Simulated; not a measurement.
**AlN, rock salt: band edges under a change of volume**

How fast do the gaps move when the cell is scaled evenly? The symmetry of the cell is held, so distortions that would lower it, which this phase may prefer, aren't tested.

Calculated with an electronic-structure code, r2SCAN, PAW files of the set soft_1, cutoff 600 eV, Fermi–Dirac smearing 0.02 eV, k-mesh 12×12×12, no spin polarisation, no spin-orbit coupling.

Reference cell, relaxed at zero pressure with r2SCAN (Fm-3m): a = 2.8542 Å, b = 2.8542 Å, c = 2.8542 Å, α = 60.00°, β = 60.00°, γ = 60.00°.

```
atom       x       y       z
  Al  0.0000  0.0000  0.0000
   N  0.5000  0.5000  0.5000
```

Levels are read on the k-mesh and along lines from Γ to X = (0.5, 0, 0.5), L = (0.5, 0.5, 0.5), K = (0.375, 0.375, 0.75) and W = (0.5, 0.25, 0.75) in the reciprocal basis of this cell (the letters only name these points), and count from the highest filled level.

| ln(V/V0) | gap (eV) | direct gap at Γ (eV) | lowest empty at X (eV) |
| --- | --- | --- | --- |
| −0.0619 | 5.883 | 7.493 | 5.883 |
| −0.0408 | 5.922 | 7.161 | 5.922 |
| 0.0000 | 5.526 | 6.536 | 5.526 |
| 0.0198 | 5.326 | 6.242 | 5.326 |
| 0.0392 | 5.133 | 5.959 | 5.133 |
| 0.0583 | 4.947 | 5.687 | 4.947 |

**Question.** Fit the direct gap at Γ and give it at ln(V/V0) = −0.0202, a row left out above.

A straight line through the 6 rows: the means are 0.002433 for ln(V/V0) and 6.513 for the level, Σ(Δx)² = 0.01079 and ΣΔxΔy = −0.1623, so the slope is −0.1623/0.01079 = −15.048 and the intercept 6.513 − (−15.048)(0.002433) = 6.5496.

The slope is the volume deformation potential of this gap, −15.05 eV, as a mean over the range. The line gives 6.854 eV. The run itself gives 6.842 eV, so the estimate misses by 0.012 eV; the fitted rows themselves lie up to 0.015 eV off the law.

The gap lies below the direct one at Γ in every row. Semilocal functionals give gaps that are too small, and the error differs from valley to valley, so the order of close valleys can be wrong too.

Measured cost of this study's runs, whether or not they are used above (r2SCAN, AlN, 2 atoms, k-mesh 12×12×12, cutoff 600 eV), all on 4 threads of Arm Neoverse V2, shared host:

| run | runs | wall time |
| --- | --- | --- |
| cell relaxation | 1 | 1.9 s |
| relaxation of atoms and bands | 7 | 1.8 to 2.3 s each |

[Logs are printed without paths, hosts, clocks, repeated set-up lines and the standing remarks that a program may print on its own settings, such as how far it seeks lower states.]
